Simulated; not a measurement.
# IrCl3 bilayer (AB) in a perpendicular field

What dipole does a perpendicular field induce in the IrCl3 bilayer (AB), and does the gap follow? A positive field points along +c.

Method: plane-wave DFT, PBEsol-D3(BJ), built-in PAW.

Report form: the programs' logs are mostly left out.

## 1. The structure

The cell holds 16 atoms: 12 Cl and 4 Ir. Its edges and angles: a = 6.028 Å, b = 6.028 Å, c = 48.198 Å, α = 90.0°, β = 90.0°, γ = 120.0°. Regions: layer 1: IrCl3, 8 atoms (6 Cl and 2 Ir); layer 2: IrCl3, 8 atoms (6 Cl and 2 Ir). Vacuum lies along c.

## 2. Relaxation

The starting cell is a guess, so the in-plane lattice and the atoms are relaxed first, with the slab cut off from its images along the normal.

Contents of input.yaml:

```yaml
crystal:
  lattice:
    - [6.02825, 0.0, 0.0]
    - [-3.014125, 5.2206176404, 0.0]
    - [0.0, 0.0, 48.1977639977]
  atoms:
    - { symbol: Cl, position: [0.64, 0.0, 0.4108074391] }
    - { symbol: Cl, position: [0.0, 0.64, 0.4108074391] }
    - { symbol: Cl, position: [0.36, 0.36, 0.4108074391] }
    - { symbol: Ir, position: [0.3333333333, 0.6666666667, 0.4393241355] }
    - { symbol: Ir, position: [0.6666666667, 0.3333333333, 0.4393241355] }
    - { symbol: Cl, position: [0.36, 0.0, 0.4678408318] }
    - { symbol: Cl, position: [0.0, 0.36, 0.4678408318] }
    - { symbol: Cl, position: [0.64, 0.64, 0.4678408318] }
    - { symbol: Cl, position: [0.3066666667, 0.3333333333, 0.5321591682] }
    - { symbol: Cl, position: [0.6666666667, 0.9733333333, 0.5321591682] }
    - { symbol: Cl, position: [0.0266666667, 0.6933333333, 0.5321591682] }
    - { symbol: Ir, position: [0.0, 0.0, 0.5606758645] }
    - { symbol: Ir, position: [0.3333333333, 0.6666666667, 0.5606758645] }
    - { symbol: Cl, position: [0.0266666667, 0.3333333333, 0.5891925609] }
    - { symbol: Cl, position: [0.6666666667, 0.6933333333, 0.5891925609] }
    - { symbol: Cl, position: [0.3066666667, 0.9733333333, 0.5891925609] }
  periodic: [true, true, false]
kpoints:
  mp_grid: { grid: [6, 6, 1] }
hamiltonian:
  xc: pbesol
  dispersion: d3bj
scf:
  occupations: { method: fermi_dirac, width: 0.05 }
  convergence: { dr2_threshold: 1.0e-09 }
relax:
  f_tol: 0.004
  max_steps: 90
  cell: {}
output:
  write_potential: true
  write_density: true
  volumetric_format: npy
```

Launch:

```console
> dft run input.yaml --threads 4 --pin off --max-ram 12288MiB --backend cpu --events-out ev --progress --plain --runs-dir out
```

It took 2.2 min on 4 threads of Arm Neoverse V1, shared host; peak memory 3.5 GiB.

The steps of the relaxation:

```
step  energy less that of the first step (eV)  largest force component (eV/Å)  volume (Å³)
   1                                   0.0000                          0.7445      1516.84
   2                                  -0.4221                          0.1414      1494.62
   3                                  -0.5012                          0.0544      1496.33
   4                                  -0.5034                          0.0168      1496.36
   5                                  -0.5035                          0.0026      1496.66
  6*                                  -0.5030                          0.0026      1496.66
```

Relaxation steps marked * repeat the geometry before them on a plane-wave basis chosen anew for their cell, so energy and pressure can jump there.

The run keeps the 6 symmetry operations that it works with, so distortions that break them were not tested.

```
cell as run  before  after  change
      a (Å)   6.028  5.988  -0.7 %
      b (Å)   6.028  5.988  -0.7 %
```

The atoms that moved most (Å, along periodic axes as changes of fractional coordinates times the final cell, across vacuum about the mean position):

```
atom      dx      dy      dz  length
Cl14  -0.055   0.004  -0.322   0.326
 Cl1   0.055  -0.004   0.322   0.326
 Cl3  -0.031  -0.046   0.322   0.326
Cl16   0.031   0.046  -0.322   0.326
 Cl2  -0.025   0.050   0.322   0.326
Cl15   0.025  -0.050  -0.322   0.326
 Ir4   0.000   0.000   0.236   0.236
Ir13   0.000   0.000  -0.236   0.236
```

This step gave:

| Quantity | Value |
| --- | --- |
| gap on the k-mesh | 1.975 eV |

The lattice constant a goes from 6.028 to 5.988 Å.

## 3. Atoms held, field 0, start network

A sawtooth potential applies the field, turning back in the middle of the vacuum. With the dipole correction the typed value is the field outside the slab. The induced dipole is small, so the SCF threshold is tight.

The cell differs from the one that the last finished run ended in (c 48.198 → 25.955 Å).

Contents of input.yaml:

```yaml
crystal:
  lattice:
    - [5.9880242765, 0.0, 0.0]
    - [-2.9940121383, 5.1857811419, 0.0]
    - [0.0, 0.0, 25.9546625511]
  atoms:
    - { symbol: Cl, position: [0.6489061415, -0.0006868497, 0.3467585056] }
    - { symbol: Cl, position: [0.0006868497, 0.6495929912, 0.3467585056] }
    - { symbol: Cl, position: [0.3504070088, 0.3510938585, 0.3467585056] }
    - { symbol: Ir, position: [0.3333333333, 0.6666666667, 0.3964369896] }
    - { symbol: Ir, position: [0.6666666667, 0.3333333333, 0.3961327225] }
    - { symbol: Cl, position: [0.3483028682, 0.0010010409, 0.4451986047] }
    - { symbol: Cl, position: [-0.0010010409, 0.3473018272, 0.4451986047] }
    - { symbol: Cl, position: [0.6526981728, 0.6516971318, 0.4451986047] }
    - { symbol: Cl, position: [0.3183637985, 0.3323322924, 0.5548013953] }
    - { symbol: Cl, position: [0.6676677076, 0.9860315061, 0.5548013953] }
    - { symbol: Cl, position: [0.0139684939, 0.6816362015, 0.5548013953] }
    - { symbol: Ir, position: [0.0, 0.0, 0.6038672775] }
    - { symbol: Ir, position: [0.3333333333, 0.6666666667, 0.6035630104] }
    - { symbol: Cl, position: [0.0177605252, 0.3340201831, 0.6532414944] }
    - { symbol: Cl, position: [0.6659798169, 0.6837403421, 0.6532414944] }
    - { symbol: Cl, position: [0.3162596579, 0.9822394748, 0.6532414944] }
kpoints:
  mp_grid: { grid: [12, 12, 1] }
  band_path:
    path: [[0, 0, 0], [0.5, 0, 0], [0.33333333, 0.33333333, 0], [0, 0, 0]]
    npoints: 16
hamiltonian:
  xc: pbesol
  dispersion: d3bj
scf:
  occupations: { method: fermi_dirac, width: 0.05 }
  convergence: { dr2_threshold: 1.0e-10 }
efield:
  axis: 3
  dipole_correction: true
  ramp_position: 0.97
  ramp_width: 0.06
  amplitude: 0
output:
  dos: { projected: true, e_range: [-6, 5] }
  bader: true
  write_potential: true
  write_density: true
  volumetric_format: npy
  elf: true
```

It took 3 min on 4 threads; peak memory 3.6 GiB; 12 min of CPU time.

This step gave:

```
gap on the k-mesh                  : 1.971 eV
dipole along the normal            : 1.07e-6 e·Å
gap along the path                 : 1.975 eV
smallest direct gap along the path : 1.975 eV
ionisation energy, upper face      : 5.999 eV
electron affinity, upper face      : 4.024 eV
gap, the smaller of path and mesh  : 1.971 eV
```

Running mean over a fixed 2.7 Å (it still follows the layers) of the planar mean; the ramp of the sawtooth is left out. Electron's electrostatic potential energy less the Fermi level against z:

```
z (Å)  electron's electrostatic potential energy less the Fermi level (eV)
    4                                                                 5.02
    5                                                                 5.02
    6                                                                 5.00
    7                                                                 4.44
    8                                                                0.495
    9                                                                -3.93
   10                                                                -7.16
   11                                                                -6.23
   12                                                                -2.07
   13                                                               -0.178
   14                                                                -2.25
   15                                                                -6.37
   16                                                                -7.11
   17                                                                -3.72
   18                                                                0.693
   19                                                                 4.52
   20                                                                 5.00
   21                                                                 5.02
   22                                                                 5.02
```

The density of states has structure finer than the step of the table below, so its rows give means over 0.2 eV, whole bins alone (the curve runs from -6 to 2.99 eV). Peaks (eV: height): -1.73: 42.5, -1.34: 50.9, -1.15: 69.3, 1.09: 46.6, 1.25: 53.1, 1.33: 60.4, 1.44: 44.4.

The density of states by energy, zero at the Fermi level of the run, which the smearing sets inside the gap; means over each step:

```
energy (eV)  density of states (states/eV a cell)
       -5.8                                  14.4
       -5.6                                  9.52
       -5.4                                  8.55
       -5.2                                  14.9
       -5.0                                  12.8
       -4.8                                  11.9
       -4.6                                  10.3
       -4.4                                  13.4
       -4.2                                  19.8
       -4.0                                  14.4
       -3.8                                  17.1
       -3.6                                  21.4
       -3.4                                  16.8
       -3.2                                  16.5
       -3.0                                  6.76
       -2.8                                     0
       -2.6                                     0
       -2.4                                  1.93
       -2.2                                  13.3
       -2.0                                  5.39
       -1.8                                  22.0
       -1.6                                  17.0
       -1.4                                  15.6
       -1.2                                  27.7
       -1.0                                  15.2
       -0.8                                     0
       -0.6                                     0
       -0.4                                     0
       -0.2                                     0
        0.0                                     0
        0.2                                     0
        0.4                                     0
        0.6                                     0
        0.8                                     0
        1.0                                  16.5
        1.2                                  29.6
        1.4                                  34.4
        1.6                                  1.34
        1.8                                     0
```

Projected DOS per atom over height of the atomic layer and energy from the Fermi level. Layers: Cl3 Ir2 Cl3 Cl3 Ir2 Cl3 from below.

Ten even steps from '_' (0.00 states/eV) to '@' (3.55 states/eV), each cell a mean:
```
____________
____________
____________
..==....==..
::@@::::@@::
____________
____________
____________
____________
__--____--__
..@@....@@..
..%%....%%..
__++____++__
____________
____________
--..----..--
--..----..--
--..----..--
::..::::..::
::..::::..::
............
::..::::..::
```
Columns: height of the atomic layer (Å) from 9 to 17.0 (not evenly spaced); rows upwards: energy from the Fermi level (eV) from -5.96 to 2.95.

Electronic bands along the path, in eV, zero at the Fermi level of the run, which the smearing sets inside the gap:

```
  point  band 73  band 74  band 75  band 76  band 77  band 78  band 79  band 80
      Γ    -1.20    -1.20    -1.15    -1.15     1.10     1.10     1.26     1.26
halfway    -1.23    -1.21    -1.12    -1.08     1.05     1.14     1.15     1.22
      M    -1.14    -1.13    -0.99    -0.98     1.00     1.08     1.19     1.21
halfway    -1.16    -1.15    -1.04    -1.02     1.02     1.07     1.24     1.26
      K    -1.17    -1.11    -1.11    -1.06     1.07     1.07     1.19     1.33
halfway    -1.25    -1.16    -1.12    -1.09     1.02     1.10     1.15     1.27
      Γ    -1.20    -1.20    -1.15    -1.15     1.10     1.10     1.26     1.26
```

Electrostatic potential energy in the ca plane at fractional y = 0.650, with atoms of Cl and Ir within 0.2 Å of it. With pseudopotentials it is smooth inside the atoms' cores, unlike the true potential.

Values in eV, 9 rows by 16 columns, each cell a mean:
```
  5   5   5   5   5   5  -4 -40  -6   4   4   4 -29 -22   4   4
  5   5   5   5   5   5   4  -2   2  -2  -4   4   0   1   2  -5
  5   5   5   5   5   5   5   4   3 -27 -34   3   5   4  -6 -43
  5   5   5   5   5   5   5   4   2 -27 -33   4   5   3  -8 -44
  5   5   5   5   5   5   5   2 -15 -12  -3   5   4  -7 -17  -7
  5   5   5   5   5   5   5  -2 -50 -33   3   5   3 -32 -50  -3
  5   5   5   5   5   5   5  -2 -48 -29   3   5   3 -30 -47  -2
  5   5   5   5   5   5   2 -12 -12  -4   4   4  -6 -11  -9   3
  5   5   5   5   5   5  -6 -49 -10   3   5   3 -35 -29   3   4
```
Columns run along c (16.0 Å, from fractional 0.06 to 0.68 of the cell; values clipped at the 3rd and 97th percentile), rows up along a (6.0 Å). Atoms in or near the plane, at fractional coordinates: Cl at (0.35, 0.00), Ir at (0.40, 0.33), Cl at (0.45, 0.65), Cl at (0.55, 0.01), Ir at (0.60, 0.33), Cl at (0.65, 0.67).

ELF in the ca plane at fractional y = 0.650, with atoms of Cl and Ir within 0.2 Å of it. It is the smooth field of the valence electrons, not physical close to the nuclei.

Values, 9 rows by 16 columns, each cell a mean:
```
0.00 0.00 0.00 0.00 0.01 0.21 0.77 0.75 0.54 0.08 0.06 0.32 0.82 0.78 0.14 0.08
0.00 0.00 0.00 0.00 0.00 0.04 0.34 0.56 0.24 0.51 0.60 0.14 0.54 0.44 0.28 0.69
0.00 0.00 0.00 0.00 0.00 0.00 0.02 0.05 0.15 0.73 0.77 0.37 0.04 0.05 0.57 0.76
0.00 0.00 0.00 0.00 0.00 0.00 0.03 0.06 0.17 0.69 0.78 0.38 0.02 0.08 0.55 0.72
0.00 0.00 0.00 0.00 0.00 0.00 0.04 0.15 0.40 0.44 0.60 0.13 0.06 0.32 0.37 0.61
0.00 0.00 0.00 0.00 0.00 0.00 0.02 0.26 0.60 0.49 0.15 0.01 0.12 0.54 0.56 0.27
0.00 0.00 0.00 0.00 0.00 0.01 0.07 0.27 0.54 0.52 0.12 0.02 0.16 0.44 0.61 0.23
0.00 0.00 0.00 0.00 0.00 0.11 0.56 0.70 0.39 0.28 0.08 0.15 0.65 0.50 0.35 0.11
0.00 0.00 0.00 0.00 0.01 0.27 0.84 0.63 0.55 0.07 0.04 0.37 0.76 0.72 0.16 0.03
```
Columns run along c (16.0 Å, from fractional 0.06 to 0.68 of the cell), rows up along a (6.0 Å). Atoms in or near the plane, at fractional coordinates: Cl at (0.35, 0.00), Ir at (0.40, 0.33), Cl at (0.45, 0.65), Cl at (0.55, 0.01), Ir at (0.60, 0.33), Cl at (0.65, 0.67).

Valence density in the ca plane at fractional y = 0.650, with atoms of Cl and Ir within 0.2 Å of it. It is the smooth field of the valence electrons, not physical close to the nuclei.

Ten steps, logarithmic in the rise over the least value, from '0' (0.0 e/Å³) to '9' (8.9 e/Å³), each cell a mean:
```
00246566421100001256665311000000000000000000
00135554321111100235654211111000000000000000
00013333222333210123332212333210000000000000
00001111123555431001111123555421000000000000
00000001124656641000000124666531000000000000
00000001135645642000001135656641000000000000
00000111234666531000111234666531000000000000
00001123344555421001123344555320000000000000
00001235776433210001235775432110000000000000
00001247998632100001247998531100000000000000
00001248999742100001258999631000000000000000
00001247998632100001247998631000000000000000
00012345676421100012345776421000000000000000
00124554443221100134554443211000000000000000
00246665422111001245665322110000000000000000
01256456421100001356466421000000000000000000
```
Columns run along c (16.0 Å, from fractional 0.27 to 0.89 of the cell), rows up along a (6.0 Å). Atoms in or near the plane, at fractional coordinates: Cl at (0.35, 0.00), Ir at (0.40, 0.33), Cl at (0.45, 0.65), Cl at (0.55, 0.01), Ir at (0.60, 0.33), Cl at (0.65, 0.67).

The gap is 1.97 eV, with the valence edge 6.00 eV and the conduction edge 4.02 eV under the upper vacuum level. Spin-orbit coupling, left out in this run, matters for the bands of elements this heavy.

## 4. Atoms held, field 0.03 V/Å

input.yaml, as its differences from that of step 3:

```diff
@@ -38,6 +38,4 @@
   ramp_width: 0.06
-  amplitude: 0
+  amplitude: 0.03
 output:
-  dos: { projected: true, e_range: [-6, 5] }
-  bader: true
   write_potential: true
@@ -45,2 +43 @@
   volumetric_format: npy
-  elf: true
```

Wall time 2.8 min (4 threads); peak memory 3 GiB.

The dipole is 0.0422 e·Å, and the gap 1.967 eV.

## 5. Single point, field -0.03 V/Å

input.yaml, as its differences from that of step 4:

```diff
@@ -38,3 +38,3 @@
   ramp_width: 0.06
-  amplitude: 0.03
+  amplitude: -0.03
 output:
```

Wall time 2.7 min (4 threads); peak memory 3 GiB; 11 min of CPU time.

The dipole is -0.0422 e·Å, and the gap 1.967 eV.

## 6. Single point, field 0.15 V/Å

input.yaml, as its differences from that of step 5:

```diff
@@ -36,5 +36,5 @@
   dipole_correction: true
-  ramp_position: 0.97
-  ramp_width: 0.06
-  amplitude: -0.03
+  ramp_position: 0.9507
+  ramp_width: 0.0986
+  amplitude: 0.15
 output:
```

Wall time 2.8 min (4 threads); peak memory 3 GiB.

The dipole is 0.211 e·Å, and the gap 1.884 eV.

## 7. Atoms held, field 0.25 V/Å

input.yaml, as its differences from that of step 6:

```diff
@@ -38,3 +38,3 @@
   ramp_width: 0.0986
-  amplitude: 0.15
+  amplitude: 0.25
 output:
```

Elapsed: 2.9 min, on 4 threads; peak memory 3 GiB; 11 min of CPU time.

The dipole is 0.352 e·Å, and the gap 1.781 eV.

## 8. Atoms held, field -0.25 V/Å

input.yaml, as its differences from that of step 7:

```diff
@@ -38,4 +38,6 @@
   ramp_width: 0.0986
-  amplitude: 0.25
+  amplitude: -0.25
 output:
+  dos: { projected: true, e_range: [-6, 5] }
+  bader: true
   write_potential: true
@@ -43 +45,2 @@
   volumetric_format: npy
+  elf: true
```

It took 3.5 min on 4 threads; peak memory 3.6 GiB; 14 min of CPU time.

The dipole is -0.352 e·Å, and the gap 1.781 eV.

(Part 1 of 2 ends here.)

[Logs are printed without paths, hosts, clocks, repeated set-up lines and the standing remarks that a program may print on its own settings, such as how far it seeks lower states.]

[Hosts, paths, dates, database ids (printed as entryN), source tags and the programs' standing remarks are cut or masked in the printed files.]

[Maps of the electrostatic potential energy from the program leave out the sawtooth potential of an applied field or a dipole correction, so their vacuum need not be flat; planar profiles and work functions include it.]

[The density of states shown here was stored with 400 of the rows of the run's finer table, so its peaks can read low, often by over a quarter, or be missed, and its means over a window can be off by a tenth or more.]
